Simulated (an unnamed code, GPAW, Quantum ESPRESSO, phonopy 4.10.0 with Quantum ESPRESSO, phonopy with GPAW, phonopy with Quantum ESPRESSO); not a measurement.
# KBiS3 (Pm-3m): converging finite-displacement phonons

Which setting is enough for the force constants of KBiS3 (Pm-3m)?

Calculated with Quantum ESPRESSO 7.5; DFT LDA, scalar-relativistic, plane waves, JTH PAW pseudopotentials (first level).

The structure was built from a prototype and need not be the compound's stable phase.

## (1) Set-up

The structure is cubic, space group Pm-3m (No. 221). Conventional cell: a = 5.096 Å, b = 5.096 Å, c = 5.096 Å, α = 90.00°, β = 90.00°, γ = 90.00°. K has 12 S at 3.60 Å nearest. Nearest to Bi lie 6 S at 2.55 Å. S has 2 Bi at 2.55 Å and 4 K at 3.60 Å nearest. Farther neighbours and most contacts between anions are not listed.

As a file:

```cif
data_structure
_symmetry_space_group_name_H-M 'P 1'
_symmetry_Int_Tables_number 1
_cell_length_a 5.0960
_cell_length_b 5.0960
_cell_length_c 5.0960
_cell_angle_alpha 90.000
_cell_angle_beta 90.000
_cell_angle_gamma 90.000
_cell_volume 132.34
loop_
_atom_site_label
_atom_site_type_symbol
_atom_site_fract_x
_atom_site_fract_y
_atom_site_fract_z
_atom_site_occupancy
K1 K 0.00000 0.00000 0.00000 1
Bi2 Bi 0.50000 0.50000 0.50000 1
S3 S 0.50000 0.50000 0.00000 1
S4 S 0.50000 0.00000 0.50000 1
S5 S 0.00000 0.50000 0.50000 1
```

## (2) A first look

A cheap run with smearing and empty bands tells whether the crystal has a gap, which sets the smearing width and the k meshes later on.

This step: DFT LDA, scalar-relativistic, plane waves, PAW; PAW set soft_1 (unnamed code).

Contents of input.yaml:

```yaml
crystal:
  lattice:
    - [5.096, 0.0, 0.0]
    - [0.0, 5.096, 0.0]
    - [0.0, 0.0, 5.096]
  atoms:
    - { symbol: K, position: [0.0, 0.0, 0.0] }
    - { symbol: Bi, position: [0.5, 0.5, 0.5] }
    - { symbol: S, position: [0.5, 0.5, 0.0] }
    - { symbol: S, position: [0.5, 0.0, 0.5] }
    - { symbol: S, position: [0.0, 0.5, 0.5] }
kpoints:
  mp_grid: { grid: [4, 4, 4] }
hamiltonian:
  xc: lda
  pseudopotentials: { kind: paw, paw: { folder: soft_1 }, xc_functional: pbe }
scf:
  occupations: { method: gaussian, width: 0.1 }
output:
  forces: true
  stress: true
  eigenvalues: true
```

Run with:

```bash
$ dft run input.yaml --threads 4 --pin off --max-ram 9216MiB --backend cpu --events-out ev --progress --plain --runs-dir out
```

Numbers of over 12 decimals in the logs are rounded to 6 here.

Output:

```text
Engine: dft, aarch64-unknown-linux-gnu
Pseudopotentials: kind: paw
Pseudopotential: K, paw, valence charge 9, recommended cutoff 420 eV (normal), soft_1/K.paw
Pseudopotential: Bi, paw, valence charge 15, recommended cutoff 420 eV (normal), soft_1/Bi.paw
Pseudopotential: S, paw, valence charge 6, recommended cutoff 420 eV (normal), soft_1/S.paw
Functional definition: SPW92
  exchange = slater_x
  correlation = pw_c
Crystal: 5 atoms, lattice volume = 132.339 Å³
Basis set: ecut = 420 eV, 2553 PW (Γ)
Bands: 26, of which v1, the nominal top of the filled ones, is band 21 counted from 1 (20 counted from 0)
Symmetry: 48 space group operations
Space group: Pm-3m (ITA 221), of the structure as read, at distance tolerance 5.1e-5 Å
k-points: 10 of 64
Non-local potential: K, projectors of the file, l = 0: 3, l = 1: 2, l = 2: 2
Non-local potential: Bi, projectors of the file, l = 0: 2, l = 1: 2, l = 2: 2, l = 3: 1
[...]
--- Forces (eV/Å), atoms counted from 1 ---
  atom   1  K      0.00000000     0.00000000     0.00000000
  atom   2  Bi     0.00000000    -0.00000000     0.00000000
  atom   3  S      0.00000000    -0.00000000     0.00000000
  atom   4  S      0.00000000    -0.00000000     0.00000000
  atom   5  S      0.00000000     0.00000000     0.00000000
  max |Σ_I F_I| component: 5.76e-29 eV/Å
--- Stress (GPa, compression-positive) ---
        1.441157      -0.000000       0.000000
       -0.000000       1.441157       0.000000
        0.000000       0.000000       1.441157
  P = ⅓ Tr σ = 1.4412 GPa (14.412 kbar)
--- Band table (eV; the first three rows and the last of 10) ---
  k-point 0: bands = [... 17 lower, 4.3090, 4.3090, 4.3663, 4.3663, 4.3663, 9.0034, 10.4271, 10.4271, ... 1 higher]
  k-point 1: bands = [... 17 lower, 4.0685, 4.1075, 4.2249, 4.3160, 4.3160, 9.8074, 10.6706, 10.8487, ... 1 higher]
  k-point 2: bands = [... 17 lower, 3.8214, 3.9272, 4.2863, 4.2863, 5.2829, 7.9767, 10.9539, 11.4788, ... 1 higher]
  k-point 9: bands = [... 17 lower, 4.0226, 5.3946, 5.3946, 5.3946, 6.7177, 6.7177, 6.7177, 7.7432, ... 1 higher]
[key lines of the parts left out:]
SCF converged after 8 iterations
Free energy (F): -16193.565040 eV
Fermi energy:    4.867448 eV
```

Wall time 0.89 s (4 threads of Arm Neoverse V1, shared host); peak memory 0.37 GiB; 2.9 s of CPU time.

Worked out from the results:

```yaml
pressure: 1.441 GPa
volume_per_atom: 26.47 Å³
gap_on_the_k_mesh: 0 eV
```

No gap opens on this mesh, so smearing is kept; the start stands at 1.4 GPa.

## (3) Relaxing the cell, Quantum ESPRESSO LDA

A level has its own equilibrium cell, which is sought here; levels that aren't relaxed below take the first one's cell. Plane waves with JTH PAW potentials: the basis doesn't move with the atoms and converges with the cutoff.

This step: DFT LDA, scalar-relativistic, plane waves, JTH PAW pseudopotentials (Quantum ESPRESSO 7.5).

Contents of relax.py:

```python
import os
import numpy as np
from ase.io import read, write
from ase.calculators.espresso import Espresso, EspressoProfile
from ase.constraints import FixSymmetry
from ase.optimize import BFGS
from ase.filters import FrechetCellFilter

def calculator(label):
    return Espresso(profile=EspressoProfile(command='mpirun -n 4 pw.x -nk 4', pseudo_dir=os.path.abspath('pseudo')), directory=label,
                    pseudopotentials={'K': 'K.upf', 'Bi': 'Bi.upf', 'S': 'S.upf'}, kpts=(8, 8, 8),
                    input_data=dict(ecutwfc=54.0, ecutrho=270.0, occupations='smearing', smearing='fd', degauss=0.00735, conv_thr=1e-10,
                                    mixing_beta=0.7, electron_maxstep=200, tprnfor=True, tstress=True))

atoms = read('POSCAR')
atoms.set_constraint(FixSymmetry(atoms, symprec=1e-3))
atoms.calc = calculator('relax')
opt = BFGS(FrechetCellFilter(atoms), trajectory='relax.traj')
if not opt.run(fmax=0.002, steps=80):
    raise RuntimeError('relaxation not converged')
print('cell', atoms.cell.cellpar().round(4), 'volume per atom', round(atoms.get_volume() / len(atoms), 4))
```

Contents of POSCAR:

```
K  Bi S 
 1.0000000000000000
     5.0960000000000001    0.0000000000000000    0.0000000000000000
     0.0000000000000000    5.0960000000000001    0.0000000000000000
     0.0000000000000000    0.0000000000000000    5.0960000000000001
 K   Bi  S  
   1   1   3
Direct
  0.0000000000000000  0.0000000000000000  0.0000000000000000
  0.5000000000000000  0.5000000000000000  0.5000000000000000
  0.5000000000000000  0.5000000000000000  0.0000000000000000
  0.5000000000000000  0.0000000000000000  0.5000000000000000
  0.0000000000000000  0.5000000000000000  0.5000000000000000
```

Run with:

```bash
$ python relax.py
```

Output:

```text
[clock times left out]
Step          Energy          fmax
BFGS:    0   -16122.341818        0.357914
BFGS:    1   -16122.347418        0.331688
BFGS:    2   -16122.385352        0.022503
BFGS:    3   -16122.385834        0.000864
cell [ 5.1725  5.1725  5.1725 90.     90.     90.    ] volume per atom 27.6775
```

Relaxation path:

| step | energy less that of the first step (eV) | volume (Å³) |
| --- | --- | --- |
| 1 | 0.0000 | 132.34 |
| 2 | -0.0056 | 132.75 |
| 3 | -0.0435 | 138.00 |
| 4 | -0.0440 | 138.39 |

| conventional cell, symmetrised | before | after | change |
| --- | --- | --- | --- |
| a (Å) | 5.096 | 5.172 | +1.5 % |
| b (Å) | 5.096 | 5.172 | +1.5 % |
| c (Å) | 5.096 | 5.172 | +1.5 % |
| volume (Å³/atom) | 26.47 | 27.68 | +4.6 % |

Final coordinates:

```cif
data_structure
_symmetry_space_group_name_H-M 'P 1'
_symmetry_Int_Tables_number 1
_cell_length_a 5.1725
_cell_length_b 5.1725
_cell_length_c 5.1725
_cell_angle_alpha 90.000
_cell_angle_beta 90.000
_cell_angle_gamma 90.000
_cell_volume 138.39
loop_
_atom_site_label
_atom_site_type_symbol
_atom_site_fract_x
_atom_site_fract_y
_atom_site_fract_z
_atom_site_occupancy
K1 K 0.00000 0.00000 0.00000 1
Bi2 Bi 0.50000 0.50000 0.50000 1
S3 S 0.50000 0.50000 0.00000 1
S4 S 0.50000 0.00000 0.50000 1
S5 S 0.00000 0.50000 0.50000 1
```

Numbers from this step:

- volume per atom: 27.68 Å³

The cutoff is raised for this step, since the stress converges more slowly than the forces and a low one would shrink the cell.

## (4) Forces on displaced atoms, Quantum ESPRESSO LDA (own cell)

At the zone centre all cells move alike, so single atoms of the unit cell are moved, by 0.02 Å along the few directions that symmetry leaves unlike. A plane-wave run of another program serves as the yardstick of the series.

Contents of forces.py:

```python
import os
import numpy as np
from ase.io import read, write
from ase.calculators.espresso import Espresso, EspressoProfile
from glob import glob

def calculator(label):
    return Espresso(profile=EspressoProfile(command='mpirun -n 4 pw.x -nk 4', pseudo_dir=os.path.abspath('pseudo')), directory=label,
                    pseudopotentials={'K': 'K.upf', 'Bi': 'Bi.upf', 'S': 'S.upf'}, kpts=(8, 8, 8),
                    input_data=dict(ecutwfc=40.0, ecutrho=200.0, occupations='smearing', smearing='fd', degauss=0.00735, conv_thr=1e-10,
                                    mixing_beta=0.7, electron_maxstep=200, tprnfor=True, tstress=False))

forces = []
for name in sorted(glob('POSCAR-*')):
    atoms = read(name, format='vasp')
    atoms.calc = calculator(name.replace('POSCAR', 'disp'))
    forces.append(atoms.get_forces())
    print(name, 'energy', round(atoms.get_potential_energy(), 6), 'eV  largest force', round(float(abs(forces[-1]).max()), 5), 'eV/A', flush=True)
np.save('forces.npy', np.array(forces))
```

Contents of POSCAR:

```
K  Bi S 
 1.0000000000000000
     5.1724841000000010    0.0000000000000000    0.0000000000000000
     0.0000000000000000    5.1724841000000010    0.0000000000000000
     0.0000000000000000    0.0000000000000000    5.1724841000000010
 K   Bi  S  
   1   1   3
Direct
  0.0000000000000000  0.0000000000000000  0.0000000000000000
  0.5000000000000000  0.5000000000000000  0.5000000000000000
  0.5000000000000000  0.5000000000000000  0.0000000000000000
  0.5000000000000000  0.0000000000000000  0.5000000000000000
  0.0000000000000000  0.5000000000000000  0.5000000000000000
```

Contents of displace.py:

```python
import phonopy
from phonopy.interface.calculator import read_crystal_structure, write_supercells_with_displacements

cell, info = read_crystal_structure('POSCAR', interface_mode='vasp')
ph = phonopy.Phonopy(cell, supercell_matrix=[1, 1, 1], primitive_matrix='P')
ph.generate_displacements(distance=0.02)
write_supercells_with_displacements('vasp', ph.supercell, ph.supercells_with_displacements)
ph.save('phonopy_disp.yaml')
print(len(ph.supercells_with_displacements), 'displaced supercells of', len(ph.supercell), 'atoms')
```

Run with:

```bash
$ python displace.py
$ python forces.py
```

Output:

```text
POSCAR-001 energy -16122.35447 eV  largest force 0.00487 eV/A
POSCAR-002 energy -16122.353755 eV  largest force 0.10832 eV/A
POSCAR-003 energy -16122.353939 eV  largest force 0.08992 eV/A
```

The largest force components lie between 0.0049 and 0.11 eV/Å; forces this small want a tight SCF. The forces are taken at 40 Ry, well under the cutoff of the relaxation, so they carry a larger basis error.

## (5) From forces to phonons, Quantum ESPRESSO LDA (own cell)

Forces over shifts give the constants, symmetry fills in the rest, and the drift of the forces is removed so that the acoustic modes vanish at Γ.

Contents of phonons.py:

```python
import numpy as np
import phonopy

ph = phonopy.load('phonopy_disp.yaml', produce_fc=False, is_nac=False)
f = np.load('forces.npy')
ph.forces = f - f.mean(axis=1, keepdims=True)
ph.produce_force_constants()
ph.symmetrize_force_constants()
ph.run_qpoints([[0, 0, 0]])
print('THz', np.round(ph.qpoints.frequencies[0], 3))
ph.set_irreps([0, 0, 0], degeneracy_tolerance=0.05)
ph.show_irreps()
```

Run with:

```bash
$ python phonons.py
```

Output:

```text
THz [-2.455 -2.455 -2.455 -2.027 -2.027 -2.027 -0.     0.     0.     1.35
  1.35   1.35   7.366  7.366  7.366]

-------------------------------
  Irreducible representations
-------------------------------
q-point: [0. 0. 0.]
Point group: m-3m
Point group at q-point: m-3m

Original rotation matrices:

     1         2         3         4         5         6
 --------  --------  --------  --------  --------  --------
  1  0  0  -1  0  0   0 -1  0   0  1  0  -1  0  0   1  0  0
  0  1  0   0 -1  0   1  0  0  -1  0  0   0 -1  0   0  1  0
  0  0  1   0  0 -1   0  0  1   0  0 -1   0  0  1   0  0 -1

     7         8         9        10        11        12
 --------  --------  --------  --------  --------  --------
  0  1  0   0 -1  0   1  0  0  -1  0  0   0 -1  0   0  1  0
 -1  0  0   1  0  0   0 -1  0   0  1  0  -1  0  0   1  0  0
  0  0  1   0  0 -1   0  0 -1   0  0  1   0  0 -1   0  0  1

    13        14        15        16        17        18
 --------  --------  --------  --------  --------  --------
 -1  0  0   1  0  0   0  1  0   0 -1  0   0  0  1   0  0 -1
  0  1  0   0 -1  0   1  0  0  -1  0  0   1  0  0  -1  0  0
  0  0 -1   0  0  1   0  0 -1   0  0  1   0  1  0   0 -1  0

    19        20        21        22        23        24
 --------  --------  --------  --------  --------  --------
  0  0  1   0  0 -1   0  0  1   0  0 -1   0  0  1   0  0 -1
  0 -1  0   0  1  0  -1  0  0   1  0  0   0  1  0   0 -1  0
  1  0  0  -1  0  0   0 -1  0   0  1  0  -1  0  0   1  0  0

    25        26        27        28        29        30
 --------  --------  --------  --------  --------  --------
  0  0 -1   0  0  1   0  0 -1   0  0  1   0  0 -1   0  0  1
  1  0  0  -1  0  0   0 -1  0   0  1  0  -1  0  0   1  0  0
  0 -1  0   0  1  0  -1  0  0   1  0  0   0  1  0   0 -1  0

    31        32        33        34        35        36
 --------  --------  --------  --------  --------  --------
  0  0 -1   0  0  1   0  1  0   0 -1  0   1  0  0  -1  0  0
[...]
37        38        39        40        41        42
 --------  --------  --------  --------  --------  --------
[...]
43        44        45        46        47        48
 --------  --------  --------  --------  --------  --------
[...]
Transformation matrix:

 1.000  0.000  0.000
 0.000  1.000  0.000
 0.000  0.000  1.000

Rotation matrices after transformation matrix:

     E         i        C4        S4       C4^2       sgh
 --------  --------  --------  --------  --------  --------
[...]
C4        S4       C4^2       sgh       C2        sgd
 --------  --------  --------  --------  --------  --------
[...]
C4^2       sgh       C2        sgd       C3        S6
 --------  --------  --------  --------  --------  --------
[...]
C2        sgd       C3        S6        C4        S4
 --------  --------  --------  --------  --------  --------
[...]
C3        S6        C2        sgd       C3        S6
 --------  --------  --------  --------  --------  --------
[...]
C4        S4        C3        S6        C4        S4
 --------  --------  --------  --------  --------  --------
[...]
0  1  0   0 -1  0   0  0  1   0  0 -1   0  0  1   0  0 -1
  1  0  0  -1  0  0   1  0  0  -1  0  0   0 -1  0   0  1  0

    C3        S6        C2        sgd       C3        S6
 --------  --------  --------  --------  --------  --------
  0 -1  0   0  1  0  -1  0  0   1  0  0   0 -1  0   0  1  0
  0  0  1   0  0 -1   0  0  1   0  0 -1   0  0 -1   0  0  1
 -1  0  0   1  0  0   0  1  0   0 -1  0   1  0  0  -1  0  0

    C2        sgd       C3        S6        C4        S4
 --------  --------  --------  --------  --------  --------
 -1  0  0   1  0  0   0  1  0   0 -1  0   1  0  0  -1  0  0
  0  0 -1   0  0  1   0  0 -1   0  0  1   0  0 -1   0  0  1
  0 -1  0   0  1  0  -1  0  0   1  0  0   0  1  0   0 -1  0

Character table:

  1 (  -2.455): T1u
    ( 3,   0.0) ( 3, 180.0) ( 1,   0.0) ( 1, 180.0) ( 1, 180.0) ( 1,   0.0)
    ( 1,   0.0) ( 1, 180.0) ( 1, 180.0) ( 1,   0.0) ( 1, 180.0) ( 1,   0.0)
    ( 1, 180.0) ( 1,   0.0) ( 1, 180.0) ( 1,   0.0) ( 0,   0.0) ( 0,   0.0)
    ( 1, 180.0) ( 1,   0.0) ( 0,   0.0) ( 0,   0.0) ( 1,   0.0) ( 1, 180.0)
    ( 0,   0.0) ( 0,   0.0) ( 1, 180.0) ( 1,   0.0) ( 0,   0.0) ( 0,   0.0)
    ( 1,   0.0) ( 1, 180.0) ( 0,   0.0) ( 0,   0.0) ( 1,   0.0) ( 1, 180.0)
    ( 0,   0.0) ( 0,   0.0) ( 1, 180.0) ( 1,   0.0) ( 0,   0.0) ( 0,   0.0)
    ( 1, 180.0) ( 1,   0.0) ( 0,   0.0) ( 0,   0.0) ( 1,   0.0) ( 1, 180.0)

  4 (  -2.027): T2u
    ( 3,   0.0) ( 3, 180.0) ( 1, 180.0) ( 1,   0.0) ( 1, 180.0) ( 1,   0.0)
    ( 1, 180.0) ( 1,   0.0) ( 1, 180.0) ( 1,   0.0) ( 1,   0.0) ( 1, 180.0)
    ( 1, 180.0) ( 1,   0.0) ( 1,   0.0) ( 1, 180.0) ( 0,   0.0) ( 0,   0.0)
    ( 1,   0.0) ( 1, 180.0) ( 0,   0.0) ( 0,   0.0) ( 1, 180.0) ( 1,   0.0)
    ( 0,   0.0) ( 0,   0.0) ( 1,   0.0) ( 1, 180.0) ( 0,   0.0) ( 0,   0.0)
    ( 1, 180.0) ( 1,   0.0) ( 0,   0.0) ( 0,   0.0) ( 1, 180.0) ( 1,   0.0)
    ( 0,   0.0) ( 0,   0.0) ( 1,   0.0) ( 1, 180.0) ( 0,   0.0) ( 0,   0.0)
    ( 1,   0.0) ( 1, 180.0) ( 0,   0.0) ( 0,   0.0) ( 1, 180.0) ( 1,   0.0)

  7 (  -0.000): T1u
[...]
10 (   1.350): T1u
[...]
13 (   7.366): T1u
    ( 3,   0.0) ( 3, 180.0) ( 1,   0.0) ( 1, 180.0) ( 1, 180.0) ( 1,   0.0)
    ( 1,   0.0) ( 1, 180.0) ( 1, 180.0) ( 1,   0.0) ( 1, 180.0) ( 1,   0.0)
    ( 1, 180.0) ( 1,   0.0) ( 1, 180.0) ( 1,   0.0) ( 0,   0.0) ( 0,   0.0)
    ( 1, 180.0) ( 1,   0.0) ( 0,   0.0) ( 0,   0.0) ( 1,   0.0) ( 1, 180.0)
    ( 0,   0.0) ( 0,   0.0) ( 1, 180.0) ( 1,   0.0) ( 0,   0.0) ( 0,   0.0)
    ( 1,   0.0) ( 1, 180.0) ( 0,   0.0) ( 0,   0.0) ( 1,   0.0) ( 1, 180.0)
    ( 0,   0.0) ( 0,   0.0) ( 1, 180.0) ( 1,   0.0) ( 0,   0.0) ( 0,   0.0)
    ( 1, 180.0) ( 1,   0.0) ( 0,   0.0) ( 0,   0.0) ( 1,   0.0) ( 1, 180.0)
```

Numbers from this step:

```
highest optical zone-centre mode (no LO-TO term) : 245.7 cm⁻¹
lowest optical zone-centre mode                  : -81.89 cm⁻¹
```

No LO-TO term; unit eigenvectors of the mass-weighted matrix. The modes at Γ (shares of kinetic energy by element, %) (negative means imaginary):

| mode | frequency (cm⁻¹) | symmetry | K % | Bi % | S % |
| --- | --- | --- | --- | --- | --- |
| 1 | -81.9 | T1u | 2 | 18 | 81 |
| 2 | -81.9 | T1u | 2 | 18 | 81 |
| 3 | -81.9 | T1u | 2 | 18 | 81 |
| 4 | -67.6 | T2u | 0 | 0 | 100 |
| 5 | -67.6 | T2u | 0 | 0 | 100 |
| 6 | -67.6 | T2u | 0 | 0 | 100 |
| 7 | 0.0 | T1u | 11 | 61 | 28 |
| 8 | 0.0 | T1u | 11 | 61 | 28 |
| 9 | 0.0 | T1u | 11 | 61 | 28 |
| 10 | 45.0 | T1u | 87 | 12 | 1 |
| 11 | 45.0 | T1u | 87 | 12 | 1 |
| 12 | 45.0 | T1u | 87 | 12 | 1 |
| 13 | 245.7 | T1u | 0 | 10 | 90 |
| 14 | 245.7 | T1u | 0 | 10 | 90 |
| 15 | 245.7 | T1u | 0 | 10 | 90 |

Displacements in mode 3 (-81.9 cm⁻¹), the largest set to 1:
```
K1   0.00 -0.18 -0.15
Bi2  0.00 -0.26 -0.22
S3   0.00  1.00 -0.08
S4   0.00 -0.09  0.86
S5   0.00  1.00  0.86
```

Displacements in mode 14 (245.7 cm⁻¹), the largest set to 1:
```
K1   0.00  0.00 -0.02
Bi2  0.00  0.02 -0.13
S3   0.00  0.01  1.00
S4   0.00 -0.15 -0.07
S5   0.00  0.01 -0.07
```

The lowest optical mode at Γ is imaginary, 82i cm⁻¹.

## (6) Displaced cells, shift 0.02 Å

A small shift can drown in the noise of the forces and a large one picks up anharmonic terms, so the shift is scanned. Plane waves don't move with the atoms and converge with the cutoff; the PAW setups add fixed atomic parts.

This step: DFT LDA, scalar-relativistic, plane waves, GPAW PAW setups (GPAW 26.7.0).

Contents of forces.py:

```python
import os
import numpy as np
from ase.io import read, write
from gpaw import GPAW, PW, FermiDirac
from glob import glob
from ase.parallel import parprint, world

def calculator(label):
    return GPAW(mode=PW(600), xc='LDA', kpts={'size': (8, 8, 8), 'gamma': True}, occupations=FermiDirac(0.1),
                convergence={'forces': 1e-4, 'density': 1e-7}, maxiter=200, txt=label + '.txt')

forces = []
for name in sorted(glob('POSCAR-*')):
    atoms = read(name, format='vasp')
    atoms.calc = calculator(name.replace('POSCAR', 'disp'))
    forces.append(atoms.get_forces())
    parprint(name, 'energy', round(atoms.get_potential_energy(), 6), 'eV  largest force', round(float(abs(forces[-1]).max()), 5), 'eV/A', flush=True)
if world.rank == 0:
    np.save('forces.npy', np.array(forces))
```

POSCAR is that of step 4.

displace.py is that of step 4.

Run with:

```bash
$ python displace.py
$ mpirun -n 4 gpaw python forces.py
```

Output:

```text
POSCAR-001 energy -21.675722 eV  largest force 0.00458 eV/A
POSCAR-002 energy -21.675049 eV  largest force 0.10423 eV/A
POSCAR-003 energy -21.675187 eV  largest force 0.08742 eV/A
```

The largest force components lie between 0.0046 and 0.10 eV/Å; forces this small want a tight SCF.

(Continued in part 2 of 3.)

[Host names and launcher messages were left out of these logs when they were recorded.]

[Logs are printed without paths, hosts, clocks, repeated set-up lines and the standing remarks that a program may print on its own settings, such as how far it seeks lower states.]

[Hosts, paths, dates, database ids (printed as entryN), source tags and the programs' standing remarks are cut or masked in the printed files.]
